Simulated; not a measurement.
## Lattice dynamics of NaLiSn2P2 (built on the sites of a database entry of NaSnP)

Task: relax NaLiSn2P2 (built on the sites of a database entry of NaSnP), then find its harmonic phonons.

Program: an electronic-structure code. Level of theory: DFT LDA, scalar-relativistic, plane waves, norm-conserving pseudopotentials. Results are calculated unless marked as measured.

The structure was built from a prototype and need not be the compound's stable phase.

### Step 1. Starting point

Symmetry: P3m1, No. 156, trigonal system. The conventional cell has a = 3.741 Å, b = 3.741 Å, c = 11.123 Å, α = 90.00°, β = 90.00°, γ = 120.00°. Nearest to Li lie 3 P at 2.83 Å. Na has 3 P at 2.83 Å nearest. Nearest to Sn lie 3 P at 2.50 Å. P has 3 Sn at 2.50 Å and 3 Na at 2.83 Å nearest. Nearest to P lie 3 Sn at 2.50 Å and 3 Li at 2.83 Å. Farther neighbours are not listed.

As a file:

```cif
data_structure
_symmetry_space_group_name_H-M 'P 1'
_symmetry_Int_Tables_number 1
_cell_length_a 3.7415
_cell_length_b 3.7415
_cell_length_c 11.1231
_cell_angle_alpha 90.000
_cell_angle_beta 90.000
_cell_angle_gamma 120.000
_cell_volume 134.85
loop_
_atom_site_label
_atom_site_type_symbol
_atom_site_fract_x
_atom_site_fract_y
_atom_site_fract_z
_atom_site_occupancy
Li1 Li 0.33333 0.66667 0.27767 1
Na2 Na 0.66667 0.33333 0.77767 1
Sn3 Sn 0.00000 0.00000 0.00022 1
Sn4 Sn 0.00000 0.00000 0.50022 1
P5 P 0.33333 0.66667 0.61292 1
P6 P 0.66667 0.33333 0.11292 1
```

### Step 2. Rough relaxation

The start is far from rest, so a relaxation with loose tolerances brings it close first.

Input file input.yaml:

```yaml
crystal:
  lattice:
    - [3.74147, 0.0, 0.0]
    - [-1.87074, 3.24021, 0.0]
    - [0.0, 0.0, 11.12314]
  atoms:
    - { symbol: Li, position: [0.33333333, 0.66666667, 0.2776651] }
    - { symbol: Na, position: [0.66666667, 0.33333333, 0.7776651] }
    - { symbol: Sn, position: [0.0, 0.0, 0.00021887] }
    - { symbol: Sn, position: [0.0, 0.0, 0.50021887] }
    - { symbol: P, position: [0.33333333, 0.66666667, 0.61291703] }
    - { symbol: P, position: [0.66666667, 0.33333333, 0.11291703] }
kpoints:
  mp_grid: { grid: [6, 6, 2] }
hamiltonian:
  xc: lda
  pseudopotentials: { kind: nc }
scf:
  occupations: { method: gaussian, width: 0.1 }
output:
  forces: true
  stress: true
  eigenvalues: true
relax:
  adjacent_minimum: "off"
  f_tol: 0.05
  max_steps: 80
  cell: { stress_tol: 0.5 }
```

Launch:

```
$ dft run input.yaml --threads 8 --pin off --max-ram 14336MiB --backend cpu --events-out ev --progress --plain --runs-dir out
```

Numbers of over 12 decimals in the logs are rounded to 6 here.

What it wrote:

```text
The last accepted step is kept in <dir> (removed where the run ends without a failure and the disk answers)
Engine: dft, aarch64-unknown-linux-gnu
Pseudopotentials: kind: nc
Pseudopotential: Li, nc, valence charge 3, recommended cutoff 1006.821291 eV (normal), Li.nc.paw (PseudoDojo's, or run here from an input of PseudoDojo's: the run reads no file of this project's for it)
[...]
cell:  # Å, volume = 134.5300 Å³
    - [3.814388, 2.943010878683122e-6, 0]
    - [-1.907197, 3.303356, 0]
    - [0, 0, 10.676741]
  atoms:
    - { symbol: Li, position: [0.333333, 0.666667, 0.277184] }
    - { symbol: Na, position: [0.666667, 0.333333, 0.773893] }
    - { symbol: Sn, position: [0, 0, 0.014427] }
    - { symbol: Sn, position: [0, 0, 0.475402] }
    - { symbol: P, position: [0.333333, 0.666667, 0.599664] }
    - { symbol: P, position: [0.666667, 0.333333, 0.141033] }
[key lines of the parts left out:]
SCF converged after 3 iterations
Free energy (F): -6091.681753 eV
Fermi energy:    7.303117 eV
P = ⅓ Tr σ = 0.0983 GPa (0.983 kbar)
```

Elapsed: 11 s, on 8 threads of Arm Neoverse V2, shared host; peak memory 1.2 GiB.

Relaxation path:

| step | energy less that of the first step (eV) | largest force component (eV/Å) | pressure (GPa) | volume (Å³) |
| --- | --- | --- | --- | --- |
| 1 | 0.0000 | 1.2583 | 3.02 | 134.85 |
| 2 | -0.1831 | 0.5177 | -0.38 | 135.78 |
| 3 | -0.2423 | 0.1763 | 0.01 | 135.38 |
| 4 | -0.2447 | 0.0437 | 0.10 | 134.53 |
| 5* | -0.2447 | 0.0438 | 0.10 | 134.53 |

Relaxation steps marked * repeat the geometry before them on a plane-wave basis chosen anew for their cell, so energy and pressure can jump there.

The run keeps the 6 symmetry operations that it works with, so distortions that break them were not tested.

| conventional cell, symmetrised | before | after | change |
| --- | --- | --- | --- |
| a (Å) | 3.741 | 3.814 | +1.9 % |
| b (Å) | 3.741 | 3.814 | +1.9 % |
| c (Å) | 11.123 | 10.677 | -4.0 % |
| volume (Å³/atom) | 22.47 | 22.42 | -0.2 % |

The atoms that moved most (Å, as changes of fractional coordinates times the final cell):

| atom | dx | dy | dz | length |
| --- | --- | --- | --- | --- |
| P6 | 0.000 | 0.000 | 0.300 | 0.300 |
| Sn4 | 0.000 | 0.000 | -0.265 | 0.265 |
| Sn3 | 0.000 | 0.000 | 0.152 | 0.152 |
| P5 | 0.000 | 0.000 | -0.142 | 0.142 |
| Na2 | 0.000 | 0.000 | -0.040 | 0.040 |
| Li1 | 0.000 | 0.000 | -0.005 | 0.005 |

The relaxed structure:

```xyz
6
Lattice="3.8144 0.0000 0.0000 -1.9072 3.3034 0.0000 0.0000 0.0000 10.6767" Properties=species:S:1:pos:R:3 pbc="T T T"
Li    0.0000    2.2022    2.9594
Na    1.9072    1.1011    8.2627
Sn    0.0000    0.0000    0.1540
Sn    0.0000    0.0000    5.0757
P     0.0000    2.2022    6.4025
P     1.9072    1.1011    1.5058
```

This step gave:

```yaml
pressure: 0.09830 GPa
volume_per_atom: 22.42 Å³
gap_on_the_k_mesh: 0.2696 eV
direct_gap_on_mesh: 1.124 eV
```

In this step the volume went from 22.47 to 22.42 Å³/atom.

### Step 3. Bringing the structure to rest

Harmonic phonons are second derivatives at a point where the forces vanish, and they are wanted at zero stress, so atoms and cell are relaxed first.

Input file input.yaml:

```yaml
crystal:
  lattice:
    - [3.8143881743, 2.943e-06, 0.0]
    - [-1.9071966359, 3.3033555873, 0.0]
    - [0.0, 0.0, 10.6767408439]
  atoms:
    - { symbol: Li, position: [0.3333333333, 0.6666666667, 0.2771843148] }
    - { symbol: Na, position: [0.6666666667, 0.3333333333, 0.7738928799] }
    - { symbol: Sn, position: [0.0, 0.0, 0.0144266103] }
    - { symbol: Sn, position: [0.0, 0.0, 0.4754020513] }
    - { symbol: P, position: [0.3333333333, 0.6666666667, 0.599663502] }
    - { symbol: P, position: [0.6666666667, 0.3333333333, 0.1410326417] }
kpoints:
  mp_grid: { grid: [9, 9, 4] }
hamiltonian:
  xc: lda
  pseudopotentials: { kind: nc }
scf:
  occupations: { method: gaussian, width: 0.01 }
output:
  forces: true
  stress: true
  eigenvalues: true
  write_density: true
  write_potential: true
  elf: true
  volumetric_format: npy
relax:
  adjacent_minimum: "off"
  f_tol: 0.005
  max_steps: 80
  cell: { stress_tol: 0.05 }
```

What it wrote:

```text
[...]
Crystal: 6 atoms, lattice volume = 134.530 Å³
Basis set: ecut = 1197.300995 eV, 12685 PW (Γ)
Bands: 31, of which v1, the nominal top of the filled ones, is band 25 counted from 1 (24 counted from 0)
Symmetry: 6 space group operations
[...]
k-points: 43 of 324 (time reversal used)
[...]
SCF iter   1: F=—  HF=-6093.381019 eV  |F-HF|=—  |Δ(HF+E_count)|=         —  Δρ=4.41e-2  dr2=6.93e0  ethr=3.10e-3  ⟨swp⟩=8.1  Hψ=6301  notcnv=0
[...]
SCF iter   9: F=-6091.712056 eV  HF=-6091.712056 eV  |F-HF|=9.63e-10  |Δ(HF+E_count)|=   1.76e-9  Δρ=2.36e-6  dr2=8.54e-9  ethr=2.00e-10  ⟨swp⟩=19.7  Hψ=11760  notcnv=0
SCF 1 converged in 9 iterations: F = -6091.712056 eV  dr2 = 8.54e-9
relax step   1: F+E_penalty+E_count = -6091.71205629 eV  Δ(F+E_penalty+E_count) = +0.000e0 eV  max|allowed force component| = 5.085e-2 eV/Å  Δτ_max = 0.0000 Å  P = +0.063 GPa  Ω = 134.530 Å³  (9 SCF iters, dr2 threshold 1.00e-7 eV, accepted)
Crystal: 6 atoms, lattice volume = 135.114 Å³
Basis set: ecut = 1197.300995 eV, 12709 PW (Γ)
[...]
SCF iter   7: F=-6091.712102 eV  HF=-6091.712102 eV  |F-HF|=7.10e-9  |Δ(HF+E_count)|=   5.80e-8  Δρ=1.93e-6  dr2=1.20e-8  ethr=3.23e-10  ⟨swp⟩=11.9  Hψ=10422  notcnv=0
SCF 2 converged in 7 iterations: F = -6091.712102 eV  dr2 = 1.20e-8
relax step   2: F+E_penalty+E_count = -6091.71210186 eV  Δ(F+E_penalty+E_count) = -4.557e-5 eV  max|allowed force component| = 3.267e-2 eV/Å  Δτ_max = 0.0409 Å  P = -0.113 GPa  Ω = 135.114 Å³  energy of the carried Pulay correction = -1.112e-5 eV  (7 SCF iters, dr2 threshold 1.62e-7 eV, accepted)
Crystal: 6 atoms, lattice volume = 134.616 Å³
[...]
SCF iter   6: F=-6091.712847 eV  HF=-6091.712847 eV  |F-HF|=1.64e-9  |Δ(HF+E_count)|=   9.93e-9  Δρ=1.94e-6  dr2=7.07e-9  ethr=1.33e-10  ⟨swp⟩=12.2  Hψ=10406  notcnv=0
SCF 3 converged in 6 iterations: F = -6091.712847 eV  dr2 = 7.07e-9
relax step   3: F+E_penalty+E_count = -6091.71284698 eV  Δ(F+E_penalty+E_count) = -7.451e-4 eV  max|allowed force component| = 2.170e-2 eV/Å  Δτ_max = 0.0216 Å  P = -0.021 GPa  Ω = 134.616 Å³  energy of the carried Pulay correction = -1.649e-6 eV  (6 SCF iters, dr2 threshold 6.67e-8 eV, accepted)
[...]
relax step   4: F+E_penalty+E_count = -6091.71291292 eV  Δ(F+E_penalty+E_count) = -6.593e-5 eV  max|allowed force component| = 1.035e-2 eV/Å  Δτ_max = 0.0023 Å  P = +0.008 GPa  Ω = 134.633 Å³  energy of the carried Pulay correction = -1.958e-6 eV  (5 SCF iters, dr2 threshold 2.94e-8 eV, accepted)
[...]
relax step   5: F+E_penalty+E_count = -6091.71292230 eV  Δ(F+E_penalty+E_count) = -9.382e-6 eV  max|allowed force component| = 1.925e-3 eV/Å  Δτ_max = 0.0010 Å  P = -0.001 GPa  Ω = 134.622 Å³  energy of the carried Pulay correction = -1.761e-6 eV  (4 SCF iters, dr2 threshold 6.70e-9 eV, accepted)
[...]
SCF iter   5: F=-6091.712924 eV  HF=-6091.712924 eV  |F-HF|=4.64e-11  |Δ(HF+E_count)|=  1.09e-11  Δρ=2.43e-7  dr2=5.89e-11  ethr=1.00e-12  ⟨swp⟩=7.7  Hψ=7260  notcnv=0
SCF 6 converged in 5 iterations: F = -6091.712924 eV  dr2 = 5.89e-11
relax step   6: F+E_penalty+E_count = -6091.71292379 eV  Δ(F+E_penalty+E_count) = -1.493e-6 eV  max|allowed force component| = 1.930e-3 eV/Å  Δτ_max = 0.0000 Å  P = -0.001 GPa  Ω = 134.622 Å³  stress off target by 6.17e-3 GPa  SCF on the basis re-selected at this cell (its energy is not comparable with the rows above)  (5 SCF iters)
basis re-selected at this cell: Δ(F+E_penalty+E_count) = -1.493e-6 eV, ΔP = +0.000 GPa vs the last step (what re-selecting the basis moved, of the pressure what is left beyond the Pulay correction that the steps carried, after the strain that the cell walked since its last selection, with what the two solves' SCF thresholds leave and, on support functions, any second-order correction that the steps lacked; it is no m [...]
SCF converged after 5 iterations
Free energy (F): -6091.712924 eV
[...]
Internal energy: -6091.712924 eV  (E = F + TS)
E sigma→0 (E₀):  -6091.712924 eV
Fermi energy:    7.255951 eV
[...]
--- Forces (eV/Å), atoms counted from 1 ---
  atom   1  Li    -0.00000000    -0.00000000    -0.00014657
  atom   2  Na     0.00000000     0.00000000    -0.00025174
  atom   3  Sn    -0.00000000    -0.00000000    -0.00147233
  atom   4  Sn     0.00000000     0.00000000    -0.00123408
  atom   5  P     -0.00000000    -0.00000000     0.00199362
  atom   6  P      0.00000000     0.00000000     0.00149305
  max |Σ_I F_I| component: 3.82e-4 eV/Å
--- Stress (GPa, compression-positive) ---
        0.002067       0.000000       0.000000
       -0.000000       0.002067       0.000000
        0.000000       0.000000      -0.006173
  P = ⅓ Tr σ = -0.0007 GPa (-0.007 kbar)
--- Band table (eV; the first three rows and the last of 43) ---
  k-point 0: bands = [... 21 lower, 6.1951, 6.3625, 6.3625, 7.1435, 8.2938, 8.9329, 10.1973, 10.1973, ... 2 higher]
  k-point 1: bands = [... 21 lower, 6.1955, 6.3622, 6.3622, 6.5562, 8.5562, 8.9218, 10.1918, 10.1918, ... 2 higher]
  k-point 2: bands = [... 21 lower, 6.1958, 6.1958, 6.3619, 6.3619, 8.7237, 8.9003, 10.1865, 10.1865, ... 2 higher]
  k-point 42: bands = [... 21 lower, 4.0952, 4.2272, 4.7454, 5.3902, 7.6734, 7.8096, 9.9971, 10.1981, ... 2 higher]
--- Relaxed structure (5 steps of the walk, 5 accepted, 1 SCFs on fresh bases) ---
[...]
cell:  # Å, volume = 134.6223 Å³
    - [3.813171, 2.942082457613826e-6, 0]
    - [-1.906588, 3.302302, -1.229856799662796e-19]
    - [0, -3.975007224640331e-19, 10.690889]
  atoms:
    - { symbol: Li, position: [0.333333, 0.666667, 0.275251] }
    - { symbol: Na, position: [0.666667, 0.333333, 0.774746] }
    - { symbol: Sn, position: [0, 1.2249083876715185e-19, 0.013403] }
    - { symbol: Sn, position: [0, -1.4790431396185475e-19, 0.476639] }
    - { symbol: P, position: [0.333333, 0.666667, 0.601210] }
    - { symbol: P, position: [0.666667, 0.333333, 0.140354] }
```

Run time: 47 s. Hardware: 8 threads; peak memory 1.4 GiB.

Step by step:

| step | energy less that of the first step (eV) | largest force component (eV/Å) | pressure (GPa) | volume (Å³) |
| --- | --- | --- | --- | --- |
| 1 | 0.0000 | 0.0508 | 0.06 | 134.53 |
| 2 | 0.0000 | 0.0327 | -0.11 | 135.11 |
| 3 | -0.0008 | 0.0217 | -0.02 | 134.62 |
| 4 | -0.0009 | 0.0103 | 0.01 | 134.63 |
| 5 | -0.0009 | 0.0019 | 0.00 | 134.62 |
| 6* | -0.0009 | 0.0019 | 0.00 | 134.62 |

Relaxation steps marked * repeat the geometry before them on a plane-wave basis chosen anew for their cell, so energy and pressure can jump there.

Forces are held to the 6 operations that the run works with; a distortion that breaks them can't arise in this run.

| conventional cell, symmetrised | before | after | change |
| --- | --- | --- | --- |
| a (Å) | 3.814 | 3.813 | -0.0 % |
| b (Å) | 3.814 | 3.813 | -0.0 % |
| c (Å) | 10.677 | 10.691 | +0.1 % |
| volume (Å³/atom) | 22.42 | 22.44 | +0.1 % |

The atoms that moved most (Å, as changes of fractional coordinates times the final cell):

| atom | dx | dy | dz | length |
| --- | --- | --- | --- | --- |
| Li1 | 0.000 | 0.000 | -0.021 | 0.021 |
| P5 | 0.000 | 0.000 | 0.017 | 0.017 |
| Sn4 | 0.000 | 0.000 | 0.013 | 0.013 |
| Sn3 | 0.000 | 0.000 | -0.011 | 0.011 |
| Na2 | 0.000 | 0.000 | 0.009 | 0.009 |
| P6 | 0.000 | 0.000 | -0.007 | 0.007 |

The relaxed structure:

```cif
data_structure
_symmetry_space_group_name_H-M 'P 1'
_symmetry_Int_Tables_number 1
_cell_length_a 3.8132
_cell_length_b 3.8132
_cell_length_c 10.6909
_cell_angle_alpha 90.000
_cell_angle_beta 90.000
_cell_angle_gamma 120.000
_cell_volume 134.62
loop_
_atom_site_label
_atom_site_type_symbol
_atom_site_fract_x
_atom_site_fract_y
_atom_site_fract_z
_atom_site_occupancy
Li1 Li 0.33333 0.66667 0.27525 1
Na2 Na 0.66667 0.33333 0.77475 1
Sn3 Sn 0.00000 0.00000 0.01340 1
Sn4 Sn 0.00000 0.00000 0.47664 1
P5 P 0.33333 0.66667 0.60121 1
P6 P 0.66667 0.33333 0.14035 1
```

This step gave:

```
pressure           : -6.79e-4 GPa
gap on the k-mesh  : 0.2012 eV
volume per atom    : 22.44 Å³
direct gap on mesh : 1.150 eV
```

Valence density in the ac plane at fractional y = 0.333, with atoms of Na and P within 0.2 Å of it. It is the smooth field of the valence electrons, not physical close to the nuclei.

Ten steps, logarithmic in the rise over the least value, from '_' (0 e/Å³) to '@' (15 e/Å³), each cell a mean:
```
....::........__________....
..........__________________
____________________________
______________..::----..____
____________..++%%@@@@**::__
____________..**@@@@@@##--..
____________..::++****--..__
..........________....______
..::::::......____________..
::::::::::....__________....
::::::::::....__________....
::::::::::....__________....
::::::::::....____________..
....::::....______________..
..........__________________
____________________________
____________________________
____________..............__
..________..::::------::::..
....____..::::------------::
..........::----::..::----::
::........::--------------::
::::::::::::::::::--::::::::
::::::::::..................
```
Columns run along a (3.8 Å), rows up along c (10.7 Å). Atoms in or near the plane, at fractional coordinates: Na at (0.67, 0.77), P at (0.67, 0.14).

ELF in the ac plane at fractional y = 0.333, with atoms of Na and P within 0.2 Å of it. It is the smooth field of the valence electrons, not physical close to the nuclei.

Ten even steps from '_' (0.01) to '@' (0.90), each cell a mean:
```
==========----::........::--
++******++==::..______..::--
==******++--..____________::
..::----..____..--++==::____
____________..##@@%%%%%%--__
__......____..##@@++##%%--__
::==++==--____--**##**==____
++######**--..____________::
##%%%%%%##++--..________::==
##%%%%%%##**--..______..::++
**######**++--..______..::==
==========--::..______..::--
------------::..________::--
============::..______..::--
++******++==::..________::--
--==++====::..__________..::
..............::------::::..
..______..--++##%%%%%%##**==
==..__..--**%%@@@@@@@@@@@@##
**--..::==%%@@%%**==++%%@@%%
**--::::++%%%%**..____++%%%%
++--::--==##%%%%++--==##%%%%
==--::::--++**############++
----::------==============--
```
Columns run along a (3.8 Å), rows up along c (10.7 Å). Atoms in or near the plane, at fractional coordinates: Na at (0.67, 0.77), P at (0.67, 0.14).

Electrostatic potential energy in the ac plane at fractional y = 0.333, with atoms of Na and P within 0.2 Å of it. With pseudopotentials it is smooth inside the atoms' cores, unlike the true potential.

Values in eV, 24 rows by 14 columns, each cell a mean:
```
  5   3   2   3   5   7   8   9   9  10  10   9   8   7
  8   7   7   7   7   8   9   9   9   9   9   9   9   8
  9   9   9   9   9   9   8   7   7   6   6   7   8   8
  9   9  10   9   9   8   6   3   0  -3  -2   2   5   7
  8   9  10   9   8   6   3  -8 -29 -40 -35 -15   0   5
  8   9  10   9   8   6   2 -12 -36 -46 -44 -21  -1   5
  9   9  10  10   9   8   5   0  -8 -15 -12  -3   4   7
  9   9   9   9   9   9   8   7   5   5   5   6   8   8
  8   7   6   6   7   8   9   9   9   9   9   9   9   9
  7   5   4   4   6   8   9  10  10  10  10  10   9   8
  6   4   3   4   5   7   9  10  10  10  10  10   9   8
  4   2   1   1   4   6   8   9  10  10  10   9   8   7
  3   1  -1   0   3   6   8   9  10  10  10   9   8   6
  5   4   3   3   5   7   8   9  10  10  10  10   9   7
  8   7   7   7   8   9   9  10  10  10  10  10  10   9
  9   8   8   8   9   9  10  10  10  10  10  10  10  10
  9   8   7   8   8   9  10  10  10  10  10  10  10   9
  8   8   7   8   8   9   9   9   8   8   8   9   9   9
  9   9   8   8   9   8   6   2  -4  -8  -6   0   5   8
  8   9   9   9   8   6   0 -20 -39 -45 -43 -28  -6   4
  7   8   9   9   8   4  -5 -34 -48 -48 -48 -44 -13   1
  6   6   6   6   6   5   0 -16 -33 -41 -38 -23  -4   4
  4   3   1   2   4   6   6   3  -1  -4  -3   1   5   6
  3   0  -1   0   2   5   7   8   8   8   8   8   8   6
```
Columns run along a (3.8 Å; values clipped at the 3rd and 97th percentile), rows up along c (10.7 Å). Atoms in or near the plane, at fractional coordinates: Na at (0.67, 0.77), P at (0.67, 0.14).

In this step the volume went from 22.42 to 22.44 Å³/atom.

### Step 4. Tight relaxation

Phonons need a cell at rest on their own settings, so the relaxation is repeated with tight tolerances on forces and stress, using the mesh and the filling of the phonon run that follows.

Input file input.yaml:

```yaml
crystal:
  lattice:
    - [3.8131711029, 2.9421e-06, 0.0]
    - [-1.9065880994, 3.3023015731, 0.0]
    - [0.0, 0.0, 10.6908886168]
  atoms:
    - { symbol: Li, position: [0.3333333333, 0.6666666667, 0.2752510755] }
    - { symbol: Na, position: [0.6666666667, 0.3333333333, 0.7747460892] }
    - { symbol: Sn, position: [0.0, 0.0, 0.013402536] }
    - { symbol: Sn, position: [0.0, 0.0, 0.4766385928] }
    - { symbol: P, position: [0.3333333333, 0.6666666667, 0.601210105] }
    - { symbol: P, position: [0.6666666667, 0.3333333333, 0.1403536014] }
kpoints:
  mp_grid: { grid: [9, 9, 4] }
hamiltonian:
  xc: lda
  pseudopotentials: { kind: nc }
scf:
  occupations: { method: gaussian, width: 0.01 }
output:
  forces: true
  stress: true
  eigenvalues: true
relax:
  adjacent_minimum: "off"
  f_tol: 0.001
  max_steps: 60
  cell: { stress_tol: 0.01 }
```

What it wrote:

```text
[...]
Crystal: 6 atoms, lattice volume = 134.622 Å³
Basis set: ecut = 1197.300995 eV, 12697 PW (Γ)
Bands: 31, of which v1, the nominal top of the filled ones, is band 25 counted from 1 (24 counted from 0)
Symmetry: 6 space group operations
[...]
k-points: 43 of 324 (time reversal used)
[...]
cell:  # Å, volume = 134.5979 Å³
    - [3.813429, 2.942308316955696e-6, 0]
    - [-1.906717, 3.302525, 0]
    - [0, 0, 10.687504]
  atoms:
    - { symbol: Li, position: [0.333333, 0.666667, 0.275232] }
    - { symbol: Na, position: [0.666667, 0.333333, 0.774750] }
    - { symbol: Sn, position: [0, 0, 0.013379] }
    - { symbol: Sn, position: [0, 0, 0.476619] }
    - { symbol: P, position: [0.333333, 0.666667, 0.601240] }
    - { symbol: P, position: [0.666667, 0.333333, 0.140381] }
[key lines of the parts left out:]
SCF converged after 10 iterations
Free energy (F): -6091.712926 eV
Fermi energy:    7.258532 eV
P = ⅓ Tr σ = -0.0009 GPa (-0.009 kbar)
```

Wall time 31 s (8 threads); peak memory 1.4 GiB; 4.1 min of CPU time.

Little changed from the start: no atom moved by 0.005 Å and no cell edge by 0.1 %.

This step gave:

```
pressure           : -9.49e-4 GPa
gap on the k-mesh  : 0.1988 eV
volume per atom    : 22.43 Å³
direct gap on mesh : 1.147 eV
```

The largest force component left is 0.32 meV/Å and the pressure is -0.001 GPa, within the tolerances set. The cell now holds 22.43 Å³/atom.

[end of part 1 of 2]

[Logs are printed without paths, hosts, clocks, repeated set-up lines and the standing remarks that a program may print on its own settings, such as how far it seeks lower states.]

[Hosts, paths, dates, database ids (printed as entryN), source tags and the programs' standing remarks are cut or masked in the printed files.]
